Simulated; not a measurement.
# HfSeS (1T monolayer (Janus)): G0W0 under other settings

Aim: change settings of a G0W0 run on HfSeS (1T monolayer (Janus)) and see what moves.

Program: an electronic-structure code. Level of theory: G0W0 on PBE, plane waves, PAW; PAW set soft_1. Results are calculated unless marked as measured.

**1. Set-up**

The cell holds 3 atoms: 1 Hf, 1 S and 1 Se. Its edges and angles: a = 3.718 Å, b = 3.718 Å, c = 29.200 Å, α = 90.0°, β = 90.0°, γ = 120.0°. Vacuum lies along c.

Coordinates:

```cif
data_structure
_symmetry_space_group_name_H-M 'P 1'
_symmetry_Int_Tables_number 1
_cell_length_a 3.7179
_cell_length_b 3.7179
_cell_length_c 29.2000
_cell_angle_alpha 90.000
_cell_angle_beta 90.000
_cell_angle_gamma 120.000
_cell_volume 349.56
loop_
_atom_site_label
_atom_site_type_symbol
_atom_site_fract_x
_atom_site_fract_y
_atom_site_fract_z
_atom_site_occupancy
Hf1 Hf 0.00000 0.00000 0.50403 1
S2 S 0.33333 0.66667 0.55154 1
Se3 Se 0.66667 0.33333 0.44846 1
```

The structure was relaxed with PBE. The runs that relaxed it are not among those shown. Spin-orbit coupling is left out unless a step names it. The Coulomb interaction is cut off across the vacuum.

**2. The base run: 6×6×1 mesh, 314 empty bands, screening to 54 eV, PAW set soft_1 files**

Now the one-shot GW correction: screening in the RPA, then the self-energy of the levels asked for. This step takes PAW set soft_1 files.

input.yaml reads:

```yaml
crystal:
  lattice:
    - [3.7179336026, 0.0, 0.0]
    - [-1.8589668013, 3.2198249494, 0.0]
    - [0.0, 0.0, 29.2]
  atoms:
    - { symbol: Hf, position: [0.0, 0.0, 0.5040334804] }
    - { symbol: S, position: [0.3333333333, 0.6666666667, 0.5515380749] }
    - { symbol: Se, position: [0.6666666667, 0.3333333333, 0.4484619251] }
  periodic: [true, true, false]
kpoints:
  mp_grid: { grid: [6, 6, 1] }
hamiltonian:
  xc: pbe
  pseudopotentials: { kind: paw, paw: { folder: soft_1 } }
scf:
  occupations: { method: fixed }
gw:
  n_empty_bands: 314
  ecut_chi: 54.0
  qp_bands: [v2, c2]
  qp_kpoints: band_edges
  screening: { model: contour_deformation }
```

Started as:

```console
dft run input.yaml --threads 4 --pin off --max-ram 17510MiB --backend cpu --events-out ev --progress --plain --runs-dir out
```

Numbers of over 12 decimals in the logs are rounded to 6 here.

The log of the run:

```text
Engine: dft, aarch64-unknown-linux-gnu
Pseudopotentials: kind: paw
Pseudopotential: Hf, paw, valence charge 26, recommended cutoff 420 eV (normal), soft_1/Hf.paw
Pseudopotential: S, paw, valence charge 6, recommended cutoff 420 eV (normal), soft_1/S.paw
Pseudopotential: Se, paw, valence charge 16, recommended cutoff 420 eV (normal), soft_1/Se.paw
Functional definition: PBE
  parameter kappa = 0.804
  parameter beta = 0.066725
  exchange = pbe_x(kappa = kappa, mu = beta*pi^2/3)
  correlation = pbe_c(beta = beta)
Crystal: 3 atoms, lattice volume = 349.556 Å³
Basis set: ecut = 420 eV, 6865 PW (Γ)
Bands: 29, of which v1, the nominal top of the filled ones, is band 24 counted from 1 (23 counted from 0)
Symmetry: 6 space group operations
Space group: P3m1 (ITA 156), of the structure as read, at distance tolerance 7.0e-5 Å
k-points: 7 of 36 (time reversal used)
Non-local potential: Hf, projectors of the file, l = 0: 3, l = 1: 2, l = 2: 2, l = 3: 3
Non-local potential: S, projectors of the file, l = 0: 2, l = 1: 2, l = 2: 1
Non-local potential: Se, projectors of the file, l = 0: 2, l = 1: 2, l = 2: 3, l = 3: 1
PAW form: soft (Blöchl's): semilocal exchange-correlation on the pseudo side does not see the compensation charge
PAW one-centre angular grid: Hf, 590 points (default); XC on 64 Gauss nodes
PAW one-centre angular grid: S, 110 points (default); XC on 64 Gauss nodes
PAW one-centre angular grid: Se, 590 points (default); XC on 64 Gauss nodes
Initial density: superposition of atomic densities (neutral atoms: chi_scale 0, normalization atom)
Initial wavefunctions: pseudopotential atomic-orbital guess
Functional: x = pbe(κ = 0.804, μ = 0.219515), c = pbe(β = 0.066725)
SCF iter   1: F=—  HF=-22098.471166 eV  |F-HF|=—  |Δ(HF+E_count)|=         —  Δρ=2.16e-2  dr2=2.71e0  ethr=3.10e-3  ⟨swp⟩=6.7  Hψ=928  notcnv=0  defer=19
preconditioner: auto → Resta (q_TF=auto, 1.960 Å⁻¹)  ε∞=1.8  [insulator: Δε(μ)=1.671 eV  Ē_g=11.834 eV  n_scr=24 (ndim 8)  ℏωp=10.9 eV  f_vac=0.770  ε∞_Penn≈1.8  vacuum switching on, ρ_ref=1.0e-2 e/Å³]
SCF iter   2: F=—  HF=-22097.785603 eV  |F-HF|=—  |Δ(HF+E_count)|=   6.86e-1  Δρ=9.05e-3  dr2=4.46e-1  ethr=3.10e-3  ⟨swp⟩=4.9  Hψ=491  notcnv=0  defer=19
SCF iter   3: F=—  HF=-22097.718932 eV  |F-HF|=—  |Δ(HF+E_count)|=   6.67e-2  Δρ=5.08e-3  dr2=1.32e-1  ethr=9.30e-4  ⟨swp⟩=4.0  Hψ=410  notcnv=0  defer=20
SCF iter   4: F=—  HF=-22097.712599 eV  |F-HF|=—  |Δ(HF+E_count)|=   6.33e-3  Δρ=2.51e-3  dr2=7.17e-2  ethr=2.76e-4  ⟨swp⟩=3.7  Hψ=366  notcnv=0  defer=21
SCF iter   5: F=—  HF=-22097.707952 eV  |F-HF|=—  |Δ(HF+E_count)|=   4.65e-3  Δρ=1.34e-3  dr2=1.24e-2  ethr=1.49e-4  ⟨swp⟩=4.0  Hψ=342  notcnv=0  defer=21
[...]
k-point 1: bands = [... 20 lower, -8.5445, -7.4364, -6.5631, -6.4226, -4.3250, -3.4335, -3.0066, -1.5181, ... 1 higher]
  k-point 2: bands = [... 20 lower, -8.5544, -8.4591, -6.9656, -6.8886, -4.7992, -2.6526, -2.4566, -0.7461, ... 1 higher]
  k-point 6: bands = [... 20 lower, -9.2790, -8.0045, -7.9051, -7.8104, -3.5050, -2.8984, -2.6150, -0.6564, ... 1 higher]
--- G₀W₀: contour deformation, 7 samples at zero and on the imaginary axis and 2 off it, 36 q-points, 314 empty bands' worth ---
  eigenvalues of the whole cell's RPA ε∞ on this k-mesh (on a slab, of 1 + 4πα/V) = 1.1619, 3.8855, 3.8855; static W/v taken at q = 0 is 0.473438
  band pass: the eigensolver left bands unlocked in 1 slot; of largest residual, k=6: 1 band unlocked, the lowest band 342 (counted from 1), max residual 1.72e-3 eV over all its bands; `*` marks the rows of those k-points, and any row can be off: every row's sums read bands of every k-point
  gw.qp_kpoints: band_edges: 6 of 7 stored k-points solved, in 1 pass; an edge of the gap read off the rows below is read off those points alone
    valence top: of the k-points left out ik 5 came nearest to being solved in a further pass, in band 24 (counted from 1, as in the quasiparticle table): it holds the edge there only if its correction is more favourable than any solved in that band by at least 1.489 eV; those differ by 0.120 eV
    conduction bottom: of the k-points left out ik 5 came nearest to being solved in a further pass, in band 25 (counted from 1, as in the quasiparticle table): it holds the edge there only if its correction is more favourable than any solved in that band by at least 0.868 eV; those differ by 0.105 eV
    ik  band        ε_KS         Σx   Σc(E_QP)       V_xc       Z   E_QP_lin       E_QP  E_QP is
     0    23     -5.8134   -18.0344     1.6634   -16.0558  0.7231    -6.1325    -6.1286  root
     0    24     -5.8134   -18.0344     1.6634   -16.0558  0.7231    -6.1325    -6.1286  root
     0    25     -4.1931   -10.7641    -4.3422   -15.8367  0.7156    -3.4347    -3.4627  root
     0    26     -4.1931   -10.7641    -4.3422   -15.8367  0.7156    -3.4347    -3.4627  root
     1    23     -6.5631   -17.3715     2.1189   -14.8189  0.7095    -7.0056    -6.9968  root
     1    24     -6.4226   -17.4685     1.5822   -15.5490  0.7163    -6.7648    -6.7599  root
     1    25     -4.3250   -10.4065    -4.1312   -15.2249  0.7180    -3.6137    -3.6377  root
     1    26     -3.4335   -11.2579    -4.4550   -16.4395  0.6992    -2.6795    -2.7070  root
[...]
4    23     -7.3659   -17.2686     1.9709   -14.9170  0.6937    -7.7527    -7.7466  root
     4    24     -6.6630   -17.7485     2.2062   -15.1223  0.7064    -7.0912    -7.0830  root
     4    25     -3.9490   -10.3241    -4.3593   -15.3674  0.7086    -3.2396    -3.2650  root
     4    26     -3.5255   -10.6843    -4.1270   -15.4846  0.7055    -2.8275    -2.8523  root
     6    23     -7.9051   -17.6013     2.7654   -14.3259  0.6838    -8.4297    -8.4151  root *
     6    24     -7.8104   -17.7691     2.5040   -14.8416  0.6774    -8.2458    -8.2339  root *
     6    25     -3.5050   -10.1811    -4.7985   -15.6958  0.7063    -2.7597    -2.7888  root *
     6    26     -2.8984   -11.0285    -4.7296   -16.4964  0.6912    -2.1267    -2.1601  root *
[key lines of the parts left out:]
SCF converged after 10 iterations
Free energy (F): -22097.707628 eV
Fermi energy:    -5.813362 eV
```

It took 2.3 min on 4 threads of Arm Neoverse V2, shared host; peak memory 3.1 GiB; 8.7 min of CPU time.

Reading the cycles: dr2 is the Hartree energy of the density residual (eV), the measure of convergence; HF is the Harris–Foulkes estimate of the energy, which meets the free energy F at convergence.

This step gave:

| Item | Value |
| --- | --- |
| bands summed | 338 |
| plane waves in the screening matrix | 299 |
| q-points in the mesh | 36 |
| G0W0 gap on the mesh | 1.794 eV |
| k of the valence top | 0, 0, 0 |
| k of the conduction bottom | 0, -0.5, 0 |
| starting gap on the mesh | 0.8536 eV |
| Z at the valence top | 0.7231 |
| Z at the conduction bottom | 0.7232 |
| least direct G0W0 gap on the computed points | 2.666 eV |

The gap on the mesh goes from 0.85 eV to 1.79 eV, a correction of +0.94 eV. Between the two edge states, bare exchange in place of the xc potential would open the gap by 6.27 eV, and correlation takes back 5.33 eV.

**3. Variant: frequency model**

input.yaml, as its differences from that of step 2:

```diff
@@ -22,2 +22,2 @@
   qp_kpoints: band_edges
-  screening: { model: contour_deformation }
+  screening: { model: godby_needs }
```

The log of the run:

```text
[...]
Crystal: 3 atoms, lattice volume = 349.556 Å³
Basis set: ecut = 420 eV, 6865 PW (Γ)
Bands: 29, of which v1, the nominal top of the filled ones, is band 24 counted from 1 (23 counted from 0)
[... 1 set-up line as in the run before ...]
[...]
k-points: 7 of 36 (time reversal used)
[...]
SCF iter   1: F=—  HF=-22098.471166 eV  |F-HF|=—  |Δ(HF+E_count)|=         —  Δρ=2.16e-2  dr2=2.71e0  ethr=3.10e-3  ⟨swp⟩=6.7  Hψ=928  notcnv=0  defer=19
[...]
SCF iter  10: F=-22097.707628 eV  HF=-22097.707628 eV  |F-HF|=6.09e-9  |Δ(HF+E_count)|=   4.03e-8  Δρ=4.03e-6  dr2=3.31e-8  ethr=2.08e-10  ⟨swp⟩=19.3  Hψ=1185  notcnv=0
SCF 1 converged in 10 iterations: F = -22097.707628 eV  dr2 = 3.31e-8
[...]
NSCF: frozen V_eff on 7 k-points
[...]
G₀W₀ screening: q 1/7
[... further progress lines ...]
SCF converged after 10 iterations
Free energy (F): -22097.707628 eV
[...]
Internal energy: -22097.707628 eV  (E = F + TS)
E sigma→0 (E₀):  -22097.707628 eV
Fermi energy:    -5.813362 eV
[...]
--- Band table (eV; the first three rows and the last of 7) ---
  k-point 0: bands = [... 20 lower, -8.6576, -6.9589, -5.8134, -5.8134, -4.1931, -4.1931, -3.5630, -1.2544, ... 1 higher]
  k-point 1: bands = [... 20 lower, -8.5445, -7.4364, -6.5631, -6.4226, -4.3250, -3.4335, -3.0066, -1.5181, ... 1 higher]
  k-point 2: bands = [... 20 lower, -8.5544, -8.4591, -6.9656, -6.8886, -4.7992, -2.6526, -2.4566, -0.7461, ... 1 higher]
  k-point 6: bands = [... 20 lower, -9.2790, -8.0045, -7.9051, -7.8104, -3.5050, -2.8984, -2.6150, -0.6564, ... 1 higher]
--- G₀W₀: ω_p = 38.4903 eV, 36 q-points, 314 empty bands' worth ---
[...]
GN-PPA: 1532950/3568777 pairs with Re ω̃² < 0 across q-mesh
[...]
0    23     -5.8134   -18.0344     1.6322   -16.0558  0.7840    -6.1608    -6.1599  root
     0    24     -5.8134   -18.0344     1.6322   -16.0558  0.7840    -6.1608    -6.1599  root
     0    25     -4.1931   -10.7641    -4.3197   -15.8367  0.7922    -3.4353    -3.4402  root
     0    26     -4.1931   -10.7641    -4.3197   -15.8367  0.7922    -3.4353    -3.4402  root
     1    23     -6.5631   -17.3715     2.0477   -14.8189  0.7814    -7.0703    -7.0681  root
     1    24     -6.4226   -17.4685     1.5157   -15.5490  0.7830    -6.8277    -6.8264  root
     1    25     -4.3250   -10.4065    -4.1167   -15.2249  0.7928    -3.6190    -3.6232  root
     1    26     -3.4335   -11.2579    -4.3745   -16.4395  0.7881    -2.6206    -2.6265  root
[...]
4    23     -7.3659   -17.2686     1.8512   -14.9170  0.7778    -7.8687    -7.8663  root
     4    24     -6.6630   -17.7485     2.1372   -15.1223  0.7789    -7.1543    -7.1521  root
     4    25     -3.9490   -10.3241    -4.3211   -15.3674  0.7912    -3.2221    -3.2267  root
     4    26     -3.5255   -10.6843    -4.0606   -15.4846  0.7903    -2.7810    -2.7859  root
     6    23     -7.9051   -17.6013     2.6145   -14.3259  0.7735    -8.5706    -8.5660  root *
     6    24     -7.8104   -17.7691     2.3458   -14.8416  0.7738    -8.3951    -8.3921  root *
     6    25     -3.5050   -10.1811    -4.7499   -15.6958  0.7919    -2.7346    -2.7402  root *
     6    26     -2.8984   -11.0285    -4.6074   -16.4964  0.7866    -2.0307    -2.0379  root *
```

Elapsed: 2.3 min, on 4 threads; peak memory 3.1 GiB.

The G0W0 gap on the mesh is 1.818 eV.

Against the base:

```csv
setting,base,variant
frequency model,contour deformation,plasmon pole
```

```csv
quantity,variant,base
starting gap on the mesh,0.854,0.854
G0W0 gap on the mesh,1.818,1.794
least direct G0W0 gap on the computed points,2.720,2.666
Z at the valence top,0.784,0.723
Z at the conduction bottom,0.793,0.723
```

**4. Outcome**

| Property | Result |
| --- | --- |
| base | 1.79 eV, 2.3 min |
| frequency model | 1.82 eV, 2.3 min |

In words: Frequency model: the gap moves by +0.02 eV. All runs here use a coarse mesh and modest cutoffs; they test settings and are not final values. The mesh in the plane is coarse for a sheet; gap and any exciton binding can still move on denser ones. The many-body steps are scalar-relativistic: spin-orbit coupling is not in them.

[Paths, hosts, dates, memory and timing lines, banners, echoed tables and standing remarks are left out of the program output.]

[Logs are printed without paths, hosts, clocks, repeated set-up lines and the standing remarks that a program may print on its own settings, such as how far it seeks lower states.]

[Runs of the session that timed out or met a known fault of the program may be left out.]

[Cells called generated may have been cut or substituted from an entry of the Crystallography Open Database or the Materials Project.]

[Hosts, paths, dates, database ids (printed as entryN), source tags and the programs' standing remarks are cut or masked in the printed files.]
